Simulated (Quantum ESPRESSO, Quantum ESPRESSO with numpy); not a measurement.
## Al3GaAs4 (alloy, x = 0.25, one random ordering in a cell of 16 atoms, cell built by hand): Seebeck coefficient, 900 K against p-type doping, fitted and tested on a withheld row

The structure was built from a prototype and need not be the compound's stable phase.

System: Al3GaAs4 (alloy, x = 0.25, one random ordering in a cell of 16 atoms, cell built by hand), 1 Ga, 3 Al and 4 As in the cell, space group Amm2. Cell as run: a = 4.016, b = 6.945, c = 6.945 Å, angles 70.6, 90.0, 90.0°, 8 atoms.

Method: DFT PBEsol, scalar-relativistic, plane waves, GBRV ultrasoft pseudopotentials (Quantum ESPRESSO 7.5). Settings shared by all rows: cutoff 45 Ry. At 300 K and 1e18 cm⁻³ the holes give a Lorenz number of 2.15e-8 V²/K², against 1.86e-8 for one parabolic band: non-parabolic or further bands raise it, and so does an edge that the interpolation resolves poorly, so the value is rough. Semilocal functionals usually give gaps that are too small, and light masses that are too light along with them. Spin–orbit coupling is left out, which can shift and split bands of the heavier elements.

Mean of the diagonal.

The table, with one value held back:

```csv
p-type doping (cm⁻³),"Seebeck coefficient, 900 K (μV/K)"
1.000e17,276.7
1.000e18,695.2
3.000e18,?
1.000e19,514.0
3.000e19,419.8
1.000e20,317.3
3.000e20,225.9
1.000e21,132.1
```

Q: Fit the rows given and predict the Seebeck coefficient, 900 K at p-type doping = 3.000e18 cm⁻³.

**Law.** For a non-degenerate semiconductor the Seebeck coefficient moves by (k/e) ln 10 = 198 μV/K for each decade of carriers, a straight line in log10 n. Only rows with |S| over 200 μV/K (a picked bound, near the onset of degeneracy) and past any maximum of |S| are used. In symbols, S = c0 + c1 log10 n, with Seebeck coefficient, 900 K in μV/K.

**Fit.** Least squares on 4 rows: the means are 19.7385 for log10 n and 369.25 for the value; the sums about the means are Sxx = 1.22753 and Sxy = -239.566. So c1 = Sxy/Sxx = -195.161 and c0 = 369.25 − c1 × 19.7385 = 4221.43.

```csv
p-type doping (cm⁻³),log10 n,computed,fit,computed − fit
1.000e19,19,514.0,513.37,0.63
3.000e19,19.477,419.8,420.28,-0.48
1.000e20,20,317.3,318.21,-0.91
3.000e20,20.477,225.9,225.12,0.78
```

The slope is -195 μV/K a decade, 98 % of the non-degenerate 198.

**Prediction.** At p-type doping = 3.000e18 cm⁻³, log10 n = 18.477, so the law predicts 615.44 μV/K. The computed value is 615.8 μV/K, 0.36 above the prediction (0.1 % of it). The row lies beyond the fitted rows, so this is an extrapolation. The miss is smaller than the rms residual of the fit, 0.72.

Measured cost of this study's runs, whether or not they are used above (Quantum ESPRESSO's pw.x, PBEsol, Al3GaAs4, 8 atoms, cutoff 45 Ry), all on 4 MPI ranks of Arm Neoverse V2, shared host:

| run | k-mesh | dense mesh | runs | wall time |
| --- | --- | --- | --- | --- |
| SCF | 4×4×4 | – | 1 | 28 s |
| cell relaxation | 6×4×4 | – | 1 | 5.3 min |
| SCF | 6×4×4 | – | 1 | 46 s |
| states at fixed density | 12×8×8 | 12×8×8 | 1 | 3.1 min |
| bands at fixed density | – | – | 2 | 2 to 3.7 min each |

Each time is that of one step. Some steps read the files of earlier runs, which need not all be listed here.

[Launcher and loader lines and one remark on files are left out of these logs.]

[Logs are printed without paths, hosts, clocks, repeated set-up lines and the standing remarks that a program may print on its own settings, such as how far it seeks lower states.]

[Hosts, paths, dates, database ids (printed as entryN), source tags and the programs' standing remarks are cut or masked in the printed files.]
